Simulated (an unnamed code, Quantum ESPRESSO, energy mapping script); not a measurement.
# Spin model of CrSe2 in the CdI2 structure from collinear orders, part 3 of 3

How strongly do the moments of CrSe2 in the CdI2 structure couple under PBE+U (3.85 eV), QE, GBRV? The plan is to run several orders and fit a Heisenberg model.

PBE with U = 3.85 eV on Cr d, ortho-atomic projectors; plane waves, U on orthogonalised atomic orbitals unless named otherwise, collinear spin, no spin–orbit coupling.

So far. Step 7 (Run 5 (parallel; cell C, 9 atoms)): The run ends ferromagnetic. For each magnetic atom its energy differs from the parallel run of the first cell by 3.14 meV, an error that one common reference would have brought in. Step 8 (Uncompensated ++− start in cell C (9 atoms)): The run ends ferrimagnetic, 78.44 meV a magnetic atom above the parallel order of its cell (energies taken at zero occupation width, not the printed F).

**9. Parallel start in cell D (6 atoms)**

Level of this step: PBE with U = 3.85 eV on Cr d, ortho-atomic projectors, GBRV potentials (Quantum ESPRESSO).

A new cell needs its own zero of energy.

Contents of pw.in:

```
&control
  calculation = 'scf'
  prefix = 'pw'
  outdir = './tmp/'
  pseudo_dir = './pseudo/'
  verbosity = 'low'
/
&system
  ibrav = 0
  nat = 6
  ntyp = 2
  ecutwfc = 45
  ecutrho = 360
  nbnd = 41
  occupations = 'smearing'
  smearing = 'fd'
  degauss = 0.00367493
  nspin = 2
  starting_magnetization(1) = 0.2143
/
&electrons
  conv_thr = 1.5e-08
  electron_maxstep = 120
  mixing_beta = 0.3
  mixing_mode = 'plain'
/
ATOMIC_SPECIES
  Cr 51.9961 Cr.upf
  Se 78.9710 Se.upf
CELL_PARAMETERS angstrom
  -3.52805220 0.00000000 0.00000000
  0.00000000 6.11076566 0.00000000
  1.76402610 -3.05538283 -5.30832437
ATOMIC_POSITIONS crystal
  Cr 0.00000000 0.00000000 0.00000000
  Cr 0.50000000 0.50000000 0.00000000
  Se 0.86529739 0.19863072 0.73059478
  Se 0.36529739 0.69863072 0.73059478
  Se 0.13470261 0.80136928 0.26940522
  Se 0.63470261 0.30136928 0.26940522
K_POINTS automatic
  9 6 9 0 0 0
HUBBARD {ortho-atomic}
U Cr-3d 3.85
```

On the command line:

```bash
OMP_NUM_THREADS=1 mpirun -n 4 pw.x -nk 4 -in pw.in > pw.out
```

Output:

```text
[banner, memory and clock lines left out]
Program PWSCF v.7.5 starts
[...]
unit-cell volume          =     772.2976 (a.u.)^3
     number of atoms/cell      =            6
[...]
number of electrons       =        52.00
     number of Kohn-Sham states=           41
     kinetic-energy cutoff     =      45.0000  Ry
     charge density cutoff     =     360.0000  Ry
[...]
The total energy is F=E-TS. E is the sum of the following terms:
     one-electron contribution =    -245.87481331 Ry
     hartree contribution      =     144.49594118 Ry
     xc contribution           =    -164.21186410 Ry
     ewald contribution        =    -259.93878683 Ry
     Hubbard energy            =       0.30743898 Ry
     total magnetization       =     5.24 Bohr mag/cell
     absolute magnetization    =     8.12 Bohr mag/cell
     convergence has been achieved in  15 iterations
[key lines of the parts left out:]
!    total energy              =    -525.22376871 Ry
the Fermi energy is     8.8205 ev
```

The job ended (4 MPI ranks of Arm Neoverse V2, shared host).

The run ends ferromagnetic. For each magnetic atom its energy differs from the parallel run of the first cell by 1.65 meV, an error that one common reference would have brought in.

**10. Run 8 (compensated +−; cell D, 6 atoms)**

This order reverses 4 of the 6 neighbours at 3.53 Å, 2 of the 2 neighbours at 5.31 Å and 4 of the 6 neighbours at 6.11 Å, counted for an average magnetic atom.

Changes to pw.in since step 9:

```diff
@@ -10,6 +10,6 @@
   nat = 6
-  ntyp = 2
+  ntyp = 3
   ecutwfc = 45
   ecutrho = 360
-  nbnd = 41
+  nbnd = 38
   occupations = 'smearing'
@@ -19,2 +19,3 @@
   starting_magnetization(1) = 0.2143
+  starting_magnetization(2) = -0.2143
 /
@@ -27,3 +28,4 @@
 ATOMIC_SPECIES
-  Cr 51.9961 Cr.upf
+  Cr1 51.9961 Cr.upf
+  Cr2 51.9961 Cr.upf
   Se 78.9710 Se.upf
@@ -34,4 +36,4 @@
 ATOMIC_POSITIONS crystal
-  Cr 0.00000000 0.00000000 0.00000000
-  Cr 0.50000000 0.50000000 0.00000000
+  Cr1 0.00000000 0.00000000 0.00000000
+  Cr2 0.50000000 0.50000000 0.00000000
   Se 0.86529739 0.19863072 0.73059478
@@ -43,2 +45,3 @@
 HUBBARD {ortho-atomic}
-U Cr-3d 3.85
+U Cr1-3d 3.85
+U Cr2-3d 3.85
```

Output:

```text
[banner, memory and clock lines left out]
Program PWSCF v.7.5 starts
[...]
unit-cell volume          =     772.2976 (a.u.)^3
     number of atoms/cell      =            6
[...]
number of electrons       =        52.00
     number of Kohn-Sham states=           38
     kinetic-energy cutoff     =      45.0000  Ry
     charge density cutoff     =     360.0000  Ry
[...]
The total energy is F=E-TS. E is the sum of the following terms:
     one-electron contribution =    -245.80140977 Ry
     hartree contribution      =     144.41862413 Ry
     xc contribution           =    -164.19503410 Ry
     ewald contribution        =    -259.93878683 Ry
     Hubbard energy            =       0.30607208 Ry
     total magnetization       =    -0.00 Bohr mag/cell
     absolute magnetization    =     7.33 Bohr mag/cell
     convergence has been achieved in  14 iterations
[key lines of the parts left out:]
!    total energy              =    -525.21235369 Ry
the Fermi energy is     8.8626 ev
```

Hardware: 4 MPI ranks.

The run ends antiferromagnetic, 78.11 meV a magnetic atom above the parallel order of its cell (energies taken at zero occupation width, not the printed F).

**11. Mapping onto a Heisenberg model**

Each energy difference is a sum of couplings weighted by the pairs that the order reverses. A few near shells are fitted to the differences by least squares. Energies are those extrapolated to zero occupation width, not the free energies F.

Energies from the parallel order of the same cell:

| order | atoms | energy (meV a magnetic atom) | moments (μB) | moments kept as typed | opposed neighbours at 3.53, 5.31, 6.11 Å |
| --- | --- | --- | --- | --- | --- |
| parallel in cell A | 6 | 0.00 | 3.03 | yes | 0, 0, 0 |
| compensated +− in cell A | 6 | 59.07 | 3.02 | yes | 4, 0, 4 |
| parallel in cell B | 6 | 0.00 | 3.03 | yes | 0, 0, 0 |
| compensated +− in cell B | 6 | -21.24 | 3.11 | yes | 0, 2, 0 |
| parallel in cell C | 9 | 0.00 | 3.03 | yes | 0, 0, 0 |
| uncompensated ++− in cell C | 9 | 78.44 | 2.95 to 3.00 | yes | 4, 0, 0 |
| parallel in cell D | 6 | 0.00 | 3.03 | yes | 0, 0, 0 |
| compensated +− in cell D | 6 | 78.11 | 3.00 | yes | 4, 2, 4 |

Couplings from the energies, with E = −Σ J e·e over ordered pairs:

| pair | distance (Å) | neighbours | J (meV) |
| --- | --- | --- | --- |
| Cr–Cr | 3.53 | 6 | 9.80 |
| Cr–Cr | 5.31 | 2 | -1.95 |
| Cr–Cr | 6.11 | 6 | -0.743 |

These orders cannot tell some unfitted shells from fitted ones: the value at 3.53 Å holds J(3.53) + J(7.06) + 2 J(8.83), the value at 5.31 Å holds J(5.31) + 6 J(8.83) and the value at 6.11 Å holds J(6.11) − J(7.06) − 2 J(8.83); other unfitted shells add to the values wholly or in part.

Adding the shell at 6.37 Å gives 12, 2.2, -2.4 and -1.3 meV, an exact solve that tests nothing.

Limits of this fit: it misses the energies by up to 13 meV, so no temperature is drawn.

**12. Summary of results**

| Quantity | Value |
| --- | --- |
| lowest order tried | compensated +− in cell B |
| largest fitted value (a combination of shells), Cr–Cr at 3.53 Å | 9.80 meV |

**Reading.** Of the orders tried, CrSe2 in the CdI2 structure prefers the order “compensated +− in cell B” under PBE+U (3.85 eV), QE, GBRV, with 0 of 6 neighbours at 3.53 Å, 2 of 2 neighbours at 5.31 Å and 0 of 6 neighbours at 6.11 Å opposed. The largest fitted value is 9.8 meV, at 3.53 Å. It is a combination of shells that these orders cannot split, so neither its size nor its sign can be laid on that pair alone. The orders also reverse pairs at 6.37 and 7.06 Å, which are not fitted, so the fitted values hold their part too. With 4 differences for 3 couplings the fit misses by 13 meV at most, which is not small: farther shells, terms beyond the Heisenberg form or the mesh can cause that. In the fitted orders moments change by up to 2.7 % against the parallel run of the same cell, so their size stays put. Every order is gapless on its mesh at this level. In a metal exchange reaches farther, and a short model of fixed moments is less apt; where the compound is in fact an insulator, these couplings come from a wrongly metallic state. The cell was built from a prototype and relaxed; a distortion that needs a larger cell, or another structure that the compound may prefer, is not captured.

[Logs and program files are shortened in this print: banners, set-up blocks, solver, clock and traceback lines can be left out without a mark of their own.]

[Logs are printed without paths, hosts, clocks, repeated set-up lines and the standing remarks that a program may print on its own settings, such as how far it seeks lower states.]

[Hosts, paths, dates, database ids (printed as entryN), source tags and the programs' standing remarks are cut or masked in the printed files.]

[Where a cell is said to come from a database of computed structures, the database is the Materials Project.]
